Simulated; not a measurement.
**MoS2 monolayer (2H): phonon inputs changed**

Aim: a phonon run on MoS2 monolayer (2H) at the usual settings, then tests of other inputs against it.

Program: an electronic-structure code. Level of theory: DFT PBEsol, scalar-relativistic, plane waves, PAW; PAW set soft_1. Results are calculated unless marked as measured.

### 1. Set-up

The cell holds 3 atoms: 1 Mo and 2 S. Its edges and angles: a = 3.141 Å, b = 3.141 Å, c = 30.000 Å, α = 90.0°, β = 90.0°, γ = 120.0°. It derives from MoS2. Vacuum lies along c.

### 2. Linear response at the zone centre

The cell comes from relaxations at this level that are not shown. The zone centre comes first: it holds the modes that light can see, as far as symmetry allows. The response to a homogeneous field gives the Born charges and the dielectric tensor, and its change with displacement the Raman tensors.

Input file input.yaml:

```yaml
crystal:
  lattice:
    - [3.1406011151, 0.0, 0.0]
    - [-1.5703005576, 2.7198403489, 0.0]
    - [0.0, 0.0, 30.0]
  atoms:
    - { symbol: Mo, position: [0.3333333333, 0.6666666667, 0.3333333333] }
    - { symbol: S, position: [0.6666666667, 0.3333333333, 0.3852806503] }
    - { symbol: S, position: [0.6666666667, 0.3333333333, 0.2813860164] }
  periodic: [true, true, false]
kpoints:
  mp_grid: { grid: [12, 12, 1] }
hamiltonian:
  xc: pbesol
  pseudopotentials: { kind: paw, paw: { folder: soft_1 }, xc_functional: pbe }
scf:
  occupations: { method: fixed }
output:
  eigenvalues: true
phonons:
  method: dfpt
  dielectric: true
  raman: true
```

On the command line:

```bash
> dft run input.yaml --threads 8 --pin off --max-ram 16384MiB --backend cpu --events-out ev --progress --plain --runs-dir out
```

Numbers of over 12 decimals in the logs are rounded to 6 here.

The log of the run:

```text
Warning: phonons.dielectric: true without phonons.rigid_motions: the static dielectric tensor ε⁰ will be withheld (ε∞, Z* and the rows of modes are given); for a crystal or a slab, whose only rigid motions are the translations, set phonons.rigid_motions: translations
Engine: dft, aarch64-unknown-linux-gnu
Pseudopotentials: kind: paw
Pseudopotential: Mo, paw, valence charge 14, recommended cutoff 420 eV (normal), soft_1/Mo.paw
Pseudopotential: S, paw, valence charge 6, recommended cutoff 420 eV (normal), soft_1/S.paw
Functional definition: PBEsol
  exchange = pbesol_x
  correlation = pbesol_c
Crystal: 3 atoms, lattice volume = 256.258 Å³
Basis set: ecut = 420 eV, 4961 PW (Γ), exchange–correlation on 48×48×432 points (8 copies of the dense FFT grid, shifted against one another)
Bands: 17, of which v1, the nominal top of the filled ones, is band 13 counted from 1 (12 counted from 0)
Symmetry: 12 space group operations
k-points: 43 of 144 (irreducible under 2 space group operations, time reversal used)
Non-local potential: Mo, projectors of the file, l = 0: 3, l = 1: 2, l = 2: 2, l = 3: 1
Non-local potential: S, projectors of the file, l = 0: 2, l = 1: 2, l = 2: 1
PAW form: soft (Blöchl's): semilocal exchange-correlation on the pseudo side does not see the compensation charge
PAW frozen core: Mo, regenerated for the run's functional, and the local potential with it (the file was generated under x = pbe(κ = 0.804, μ = 0.219515), c = pbe(β = 0.066725))
PAW frozen core: S, regenerated for the run's functional, and the local potential with it (the file was generated under x = pbe(κ = 0.804, μ = 0.219515), c = pbe(β = 0.066725))
PAW one-centre angular grid: Mo, 590 points (default); XC on 64 Gauss nodes
PAW one-centre angular grid: S, 110 points (default); XC on 64 Gauss nodes
Initial density: superposition of atomic densities (neutral atoms: chi_scale 0, normalization atom)
Initial wavefunctions: pseudopotential atomic-orbital guess
Functional: x = pbesol(κ = 0.804, μ = 0.123457), c = pbesol(β = 0.046)
SCF iter   1: F=—  HF=-6671.600677 eV  |F-HF|=—  |Δ(HF+E_count)|=         —  Δρ=3.93e-2  dr2=5.78e0  ethr=3.10e-3  ⟨swp⟩=7.9  Hψ=5379  notcnv=0  defer=66
preconditioner: auto → none  [insulator: Δε(μ)=1.861 eV  Ē_g=9.012 eV  n_scr=16 (ndim 8)  ℏωp=9.8 eV  f_vac=0.759  ε∞_Penn≈2.2]
SCF iter   2: F=—  HF=-6672.598793 eV  |F-HF|=—  |Δ(HF+E_count)|=   9.98e-1  Δρ=5.10e-2  dr2=1.88e1  ethr=3.10e-3  ⟨swp⟩=5.8  Hψ=2964  notcnv=0  defer=76  recentre
SCF iter   3: F=—  HF=-6670.488146 eV  |F-HF|=—  |Δ(HF+E_count)|=    2.11e0  Δρ=2.02e-2  dr2=1.62e0  ethr=3.10e-3  ⟨swp⟩=5.8  Hψ=2731  notcnv=0  defer=63
SCF iter   4: F=—  HF=-6670.181412 eV  |F-HF|=—  |Δ(HF+E_count)|=   3.07e-1  Δρ=5.36e-3  dr2=3.26e-2  ethr=3.10e-3  ⟨swp⟩=4.2  Hψ=2108  notcnv=0  defer=77
SCF iter   5: F=—  HF=-6670.176125 eV  |F-HF|=—  |Δ(HF+E_count)|=   5.29e-3  Δρ=1.48e-3  dr2=9.70e-3  ethr=1.25e-4  ⟨swp⟩=3.9  Hψ=1769  notcnv=0  defer=86
SCF iter   6: F=—  HF=-6670.174277 eV  |F-HF|=—  |Δ(HF+E_count)|=   1.85e-3  Δρ=1.79e-4  dr2=4.15e-5  ethr=3.73e-5  ⟨swp⟩=3.9  Hψ=1610  notcnv=0  defer=86
SCF iter   7: F=—  HF=-6670.174286 eV  |F-HF|=—  |Δ(HF+E_count)|=   9.04e-6  Δρ=3.64e-5  dr2=2.61e-6  ethr=1.60e-7  ⟨swp⟩=4.2  Hψ=1964  notcnv=0  defer=86
SCF iter   8: F=—  HF=-6670.174277 eV  |F-HF|=—  |Δ(HF+E_count)|=   9.77e-6  Δρ=1.10e-5  dr2=2.07e-7  ethr=1.01e-8  ⟨swp⟩=3.7  Hψ=1655  notcnv=0  defer=86
SCF iter   9: F=—  HF=-6670.174277 eV  |F-HF|=—  |Δ(HF+E_count)|=   3.10e-8  Δρ=1.22e-6  dr2=5.14e-9  ethr=7.98e-10  ⟨swp⟩=3.5  Hψ=1425  notcnv=0  defer=86
SCF iter  10: F=—  HF=-6670.174277 eV  |F-HF|=—  |Δ(HF+E_count)|=  3.89e-10  Δρ=2.18e-7  dr2=1.27e-10  ethr=1.98e-11  ⟨swp⟩=3.5  Hψ=1636  notcnv=0  defer=86
SCF iter  11: F=-6670.174277 eV  HF=-6670.174277 eV  |F-HF|=4.37e-11  |Δ(HF+E_count)|=  1.87e-10  Δρ=3.95e-8  dr2=5.76e-12  ethr=1.00e-12  ⟨swp⟩=21.6  Hψ=9158  notcnv=0
SCF 1 converged in 11 iterations: F = -6670.174277 eV  dr2 = 5.76e-12
  greatest PAW one-centre occupation: 0.999 electrons in one spin orbital (limit 2), on the Mo atom at site 0 (counted from 0), in its partial waves of l = 0
DFPT response loops at Γ: preconditioner auto → none (the input reference at scf.mixing.eps_inf says where Resta's filter doesn't serve); β = 0.50; Broyden in place of MSR1
── the response to a field inside a basis, on 18×18×2 k-points: an SCF that follows is theirs, and a resumed run solves both again ──
Bands: 14, of which v1, the nominal top of the filled ones, is band 13 counted from 1 (12 counted from 0)
k-points: 90
Initial density: handed on by an earlier stage of this run
Initial wavefunctions: pseudopotential atomic-orbital guess (no wavefunctions were taken with the density)
Eigensolver: Dense (90 Hₖ)
SCF iter   1: F=—  HF=-6670.168456 eV  |F-HF|=—  |Δ(HF+E_count)|=         —  Δρ=7.00e-5  dr2=2.46e-6  ethr=1.00e-1
preconditioner: auto → none  [insulator: Δε(μ)=1.838 eV  Ē_g=7.318 eV  n_scr=16 (ndim 8)  ℏωp=9.8 eV  f_vac=0.767  ε∞_Penn≈2.8]
SCF iter   2: F=—  HF=-6670.168457 eV  |F-HF|=—  |Δ(HF+E_count)|=   1.61e-6  Δρ=3.42e-5  dr2=7.45e-7  ethr=9.46e-9
SCF iter   3: F=—  HF=-6670.168459 eV  |F-HF|=—  |Δ(HF+E_count)|=   1.63e-6  Δρ=3.12e-5  dr2=7.78e-6  ethr=2.86e-9  recentre
SCF iter   4: F=—  HF=-6670.168458 eV  |F-HF|=—  |Δ(HF+E_count)|=   1.07e-6  Δρ=2.10e-6  dr2=6.65e-9  ethr=2.86e-9
SCF iter   5: F=—  HF=-6670.168458 eV  |F-HF|=—  |Δ(HF+E_count)|=   1.20e-9  Δρ=6.92e-7  dr2=5.29e-10  ethr=2.56e-11
SCF iter   6: F=-6670.168458 eV  HF=-6670.168458 eV  |F-HF|=5.46e-12  |Δ(HF+E_count)|=  1.37e-10  Δρ=5.65e-8  dr2=4.67e-12  ethr=2.03e-12
SCF 1 converged in 6 iterations: F = -6670.168458 eV  dr2 = 4.67e-12
DFPT response loops at Γ: mixed as the last ones told, above
DFPT response loops at Γ: mixed as the last ones told, above
SCF converged after 11 iterations
Free energy (F): -6670.174277 eV
Harris-Foulkes:  -6670.174277 eV  (|F-HF|=4.37e-11)
Internal energy: -6670.174277 eV  (E = F + TS)
E sigma→0 (E₀):  -6670.174277 eV
Fermi energy:    -5.968625 eV
--- Per-component energies (eV) ---
  E_band       = -576.720183
  E_kinetic    = 634.928675
  E_local      = -45286.619429  (includes V_loc(G=0)·N_el)
  E_nonlocal   = 219.087807
  E_hartree    = 22210.506398
  E_xc         = -351.935288
  E_vxc        = -385.283884  (∫ρ·V_xc dr)
  E_paw        = -4338.633638  (= ΣΔE_a)
  E_vpaw       = -179.846312  (= ΣTr[D̂ρ^β])
  E_aug_tail   = 0.000040  (compensation charges beyond the density's cutoff)
  E_ewald      = 20242.157960
  E_core_change = 0.333199  (= ΣΔE_core)
  E_smearing   = -0.000000  (= −TS)
  E_closure    = -0.000000  (closes the sum)
  Σ components = -6670.174277   (vs F -6670.174277, Δ=0.00e0)
--- Band table (eV; the first three rows and the last of 43) ---
  k-point 0: bands = [... 9 lower, -7.8155, -7.4266, -7.4266, -6.0406, -3.0716, -3.0716, -2.7952, -2.7952]
  k-point 1: bands = [... 9 lower, -8.2923, -7.5995, -7.1148, -6.0836, -3.2190, -3.1071, -2.9207, -2.8820]
  k-point 2: bands = [... 9 lower, -8.1506, -8.0049, -7.0302, -6.3012, -3.6041, -3.2856, -3.2095, -2.4509]
  k-point 42: bands = [... 9 lower, -9.2857, -8.9542, -7.5994, -6.4849, -3.6960, -2.9769, -2.8224, -1.1741]
--- Phonons (Γ-DFPT): 4 representative perturbations + reference, on 43 of 144 k-points (Σ response iterations 18) ---
  k mesh reduced under 2 symmetry operations, with k and −k counted as one. Each operation leaves every solved perturbation unchanged. A smaller set is not considered because the run solves the response to a homogeneous field
  ASR residual: 5.236e-5 → 0.000e0 eV/Å²; symmetrization residual: 5.859e-6 eV/Å²
  ASR residual per site (eV/Å²): 2.51e-5 5.24e-5 5.24e-5
  Γ frequencies (cm⁻¹): 0.00 0.00 0.00 285.72 285.72 386.51 386.51 406.71 472.24
  ε∞ (high-frequency dielectric tensor):
        3.833182     0.000000     0.000000
        0.000000     3.833182     0.000000
        0.000000     0.000000     1.170096
  α∞ (the layer's polarisability for a field applied outside it; Å, Gaussian; ε∞ is over the cell's 30.000 Å):
        6.763724     0.000000     0.000000
        0.000000     6.763724     0.000000
        0.000000     0.000000     0.406074
  ε⁰ (static dielectric tensor): not given — the deck does not say what the cell's rigid motions are, and on a molecule in a box or a wire the rigid rotations would enter the sum over the modes at Γ. For a crystal or a slab, whose only rigid motions are the translations, set phonons.rigid_motions: translations.
  Born effective charges Z* (e; rows j = field, columns β = displacement):
    site 0:
        -1.13108   -0.00000    0.00000
         0.00000   -1.13108    0.00000
         0.00000    0.00000   -0.08077
    site 1:
         0.56554    0.00000   -0.00000
        -0.00000    0.56554    0.00000
        -0.00000    0.00000    0.04038
    site 2:
         0.56554    0.00000    0.00000
        -0.00000    0.56554   -0.00000
         0.00000   -0.00000    0.04038
  Z* charge neutrality: 1.278e-3 e pre-enforcement
  solved inside a basis spanned on kpoints, on 18×18×2 k-points transformed towards the longest dipole: ε∞ is read to err by 1.2e-2, Z* by 1.5e-2 e (field_mesh: kpoints solves on kpoints); Z* is corrected for what the basis lacks
  Raman tensors (in the event stream and the table raman_tensors.tsv): an entry may err by 4.9e-2 Å², one of the second-order susceptibility by 1.4e-2 pm/V (basis, points and sum rule); their sum over the sites missed zero by 2.699e-4 Å² ahead of its enforcement
  optical modes at Γ without the LO–TO term, one row a degenerate level:
      ω (cm⁻¹)  modes    IR ((D/Å)²/amu)  static Raman (Å⁴/amu)  depolarisation
        285.72      2             0.0000                 0.0003           0.750
        386.51      2             1.5359               318.6450           0.750
        406.71      1             0.0000                88.7347           0.099
        472.24      1             0.0039                 0.0000               —
```

The job ended after 4.1 min (8 threads of Arm Neoverse N1, shared host; peak memory 2.9 GiB).

This step gave:

```
gap on the k-mesh                                       : 1.806 eV
sum-rule residual before enforcement                    : 5.24e-5 eV/Å²
miss of the charge sum rule                             : 0.001278 e
estimated error of the dielectric tensor                : 0.01230
estimated error of the Born charges                     : 0.01526 e
point group                                             : -6m2
area per atom                                           : 2.847 Å²
highest optical mode at the zone centre (no LO-TO term) : 472.2 cm⁻¹
lowest optical zone-centre mode                         : 285.7 cm⁻¹
largest Born charge (third of the trace)                : -0.781 e
```

Without the LO-TO term. Patterns of degenerate modes are one choice out of their space. The modes at Γ (shares of kinetic energy by element, %):

```csv
mode,frequency (cm⁻¹),symmetry,Mo %,S %
1,0.0,acoustic,60,40
2,0.0,acoustic,60,40
3,0.0,acoustic,60,40
4,285.7,E'',0,100
5,285.7,E'',0,100
6,386.5,E',40,60
7,386.5,E',40,60
8,406.7,A1',0,100
9,472.2,A2'',40,60
```

Displacements in mode 4 (285.7 cm⁻¹), the largest set to 1:
```
Mo1  0.00  0.00  0.00
S2  -0.13 -1.00  0.00
S3   0.13  1.00  0.00
```

Displacements in mode 9 (472.2 cm⁻¹), the largest set to 1:
```
Mo1  0.00  0.00  0.67
S2   0.00  0.00 -1.00
S3   0.00  0.00 -1.00
```

Before it was imposed, the acoustic sum rule was missed by 5.2e-5 eV/Å² and the charge sum rule by 0.0013 e. Small misses are needed for a sound result but don't prove that mesh and cutoff are converged. The lowest optical mode is real, 286 cm⁻¹.

### 3. The dispersion

Stability and thermal properties need the whole zone. Linear response on a 6×6×1 q mesh gives force constants as far as a supercell of that size would, and the tensors from the zone-centre run are typed in so that the long-range dipole term is interpolated apart.

input.yaml, the sections that differ from step 2:

```yaml
phonons:
  method: dfpt
  qmesh: [6, 6, 1]
  temperatures: { t_max: 1000, t_step: 50 }
  qpath:
    path:
      - [0.0, 0.0, 0.0]
      - [0.5, 0.0, 0.0]
      - [0.33333333, 0.33333333, 0.0]
      - [0.0, 0.0, 0.0]
    npoints: 10
  isolated: true
  non_analytic_term:
    high_frequency_dielectric_tensor: [[3.8332, 0.0, 0.0], [0.0, 3.8332, 0.0], [0.0, 0.0, 1.1701]]
    born_effective_charges:
      - { species: Mo, tensor: [[-1.1311, 0.0, 0.0], [0.0, -1.1311, 0.0], [0.0, 0.0, -0.0808]] }
      - { species: S, tensor: [[0.5655, 0.0, 0.0], [0.0, 0.5655, 0.0], [0.0, 0.0, 0.0404]] }
      - { species: S, tensor: [[0.5655, 0.0, 0.0], [0.0, 0.5655, 0.0], [0.0, 0.0, 0.0404]] }
    source: "zone-centre run at this cell"
# crystal, kpoints, hamiltonian, scf, output: as in step 2
```

The log of the run:

```text
Warning: phonons: the dynamical matrix that this run interpolates holds no multipole term above the dipole-dipole one, and a site of this crystal is no centre of inversion, so its interpolated transverse optical and acoustic branches and sound speeds can stay off near Gamma, and the density of states and the thermodynamics with them. What a run solves at a wave vector of phonons.qpoints, Gamma apart, where the deck admits one, is free of this, and under fd what a larger phonons.supercell samples
[...]
Crystal: 3 atoms, lattice volume = 256.258 Å³
Basis set: ecut = 420 eV, 4961 PW (Γ), exchange–correlation on 48×48×432 points (8 copies of the dense FFT grid, shifted against one another)
Bands: 17, of which v1, the nominal top of the filled ones, is band 13 counted from 1 (12 counted from 0)
Symmetry: 12 space group operations
k-points: 19 of 144 (time reversal used)
[...]
SCF iter   1: F=—  HF=-6671.600524 eV  |F-HF|=—  |Δ(HF+E_count)|=         —  Δρ=3.93e-2  dr2=5.77e0  ethr=3.10e-3  ⟨swp⟩=7.8  Hψ=2362  notcnv=0  defer=30
[...]
SCF iter  12: F=-6670.174277 eV  HF=-6670.174277 eV  |F-HF|=3.64e-12  |Δ(HF+E_count)|=  2.82e-11  Δρ=1.39e-8  dr2=7.04e-13  ethr=1.00e-12  ⟨swp⟩=19.9  Hψ=3695  notcnv=0
SCF 1 converged in 12 iterations: F = -6670.174277 eV  dr2 = 7.04e-13
[...]
NSCF: frozen V_eff on 19 k-points
[...]
DFPT response loops at q = (0, 0, 0) (fractional): preconditioner auto → none (the input reference at scf.mixing.eps_inf says where Resta's filter doesn't serve); β = 0.50; Broyden in place of MSR1
[...]
SCF converged after 12 iterations
Free energy (F): -6670.174277 eV
[...]
Internal energy: -6670.174277 eV  (E = F + TS)
E sigma→0 (E₀):  -6670.174277 eV
Fermi energy:    -5.968624 eV
[...]
--- Band table (eV; the first three rows and the last of 19) ---
  k-point 0: bands = [... 9 lower, -7.8155, -7.4266, -7.4266, -6.0406, -3.0716, -3.0716, -2.7952, -2.7952]
  k-point 1: bands = [... 9 lower, -8.2923, -7.5995, -7.1148, -6.0836, -3.2190, -3.1071, -2.9207, -2.8820]
  k-point 2: bands = [... 9 lower, -8.1506, -8.0049, -7.0302, -6.3012, -3.6041, -3.2856, -3.2095, -2.4509]
  k-point 18: bands = [... 9 lower, -9.5309, -8.9136, -8.1442, -5.9686, -4.1622, -2.9125, -2.2536, -0.8395]
--- Phonons (Γ-DFPT): 4 representative perturbations + reference (Σ response iterations 20) ---
  ASR residual: 1.976e-5 → 0.000e0 eV/Å²; symmetrization residual: 4.653e-6 eV/Å²
  ASR residual per site (eV/Å²): 1.56e-5 1.98e-5 1.98e-5
  Γ frequencies (cm⁻¹): 0.00 0.00 0.00 285.72 285.72 386.51 386.51 406.71 472.24
--- Phonons (arbitrary-q DFPT): 7 irreducible q on the 6×6×1 mesh ---
  q = [0.0000, 0.0000, 0.0000] (star 1, of the zone-centre solve; hermiticity 2.95e-7, symmetrization 1.70e-11): -0.00 0.00 0.00 285.72 285.72 386.51 386.51 406.71 472.24
  q = [0.0000, 0.1667, 0.0000] (star 6, 6 solved perturbations on 78 of 144 k-point pairs; hermiticity 3.86e-7, symmetrization 7.46e-11): 45.75 81.28 129.72 292.33 308.00 372.17 383.15 410.49 450.09
[...]
q = [0.1667, 0.1667, 0.0000] (star 6, 4 solved perturbations in 444 linear systems a pass and spin channel, the states on 144 of 144 k-point pairs; hermiticity 3.45e-7, symmetrization 8.17e-11): 105.22 141.96 187.99 303.81 328.83 353.39 380.28 409.73 416.38
[...]
sum rule: each row above includes the acoustic sum rule's correction from the zone centre's row sums; it moved no ω² by more than (0.41 cm⁻¹)²
  mesh force constants: q→R imaginary residual 7.64e-19; ASR residual 1.976e-5 → 0.000e0 eV/Å²; symmetrization residual 1.066e-14 eV/Å²
  interpolated dispersion: 31 rows × 9 modes
  density of states and harmonic sums: on the 24×24×1 q-mesh, interpolated from the force constants of a 6×6×1 supercell (with the dipole–dipole term of supplied tensors)
  largest difference from the sums on the solved wave vectors: F 2.60e-2 eV, S 3.27e-5 and C_V 6.73e-6 eV/K
  zero-point energy: 0.164064 eV/cell   skipped modes (ω ≤ 0): 3   left out of the sums: 5.79e-4 of the cell's modes: C_V's classical limit lies that fraction below 3 k_B per atom; for a crystal, a wire or a layer, F and S can be off by more, and a phonons.interpolated_qmesh denser along its periods is the remedy for the sampling
```

The job ended after 6.5 min (8 threads; peak memory 1.8 GiB; 51 min of CPU time).

Numbers from this step:

- sum-rule residual before enforcement: 1.98e-5 eV/Å²
- lowest frequency on the path: 0 cm⁻¹
- highest frequency on the path or at a solved wavevector: 472.2 cm⁻¹
- mean frequency: 294.1 cm⁻¹
- lowest mode on the q mesh (acoustic modes at Γ apart): 45.75 cm⁻¹
- zero-point energy per atom: 54.69 meV
- heat capacity at 300 K: 20.86 J/(mol atoms K)
- vibrational entropy at 300 K: 21.26 J/(mol atoms K)
- edges of the widest gap between branches, on path and mesh: 235.9, 285.7 cm⁻¹

Frequencies (cm⁻¹) solved at each irreducible wavevector; negative means imaginary. Frequencies by wavevector, by row:

```csv
q in reciprocal lattice units,star,mode 1,mode 2,mode 3,mode 4,mode 5,mode 6,mode 7,mode 8,mode 9
0 0 0,1,0,0,0,285.7,285.7,386.5,386.5,406.7,472.2
0 0.1667 0,6,45.8,81.3,129.7,292.3,308,372.2,383.1,410.5,450.1
0 0.3333 0,6,128.8,137.9,213.7,302.6,335,353.4,373.6,405.2,411.6
0 -0.5 0,3,156.5,171.9,235.9,307,334.4,353.6,368.1,388.6,409.7
0.1667 0.1667 0,6,105.2,142,188,303.8,328.8,353.4,380.3,409.7,416.4
0.1667 0.3333 0,12,164,179,220.9,317.8,333.9,346.6,376.6,386,404
0.3333 0.3333 0,2,179.8,186.1,235.1,323.7,336.2,336.4,376.7,383.5,395.7
```

Symmetry leaves 7 wavevectors to solve. The lowest mode among them, the acoustic zeros apart, lies at q = (0, 0.167, 0) and is real, 45.8 cm⁻¹.

(Continued in part 2 of 2.)

[Logs are printed without paths, hosts, clocks, repeated set-up lines and the standing remarks that a program may print on its own settings, such as how far it seeks lower states.]

[Hosts, paths, dates, database ids (printed as entryN), source tags and the programs' standing remarks are cut or masked in the printed files.]
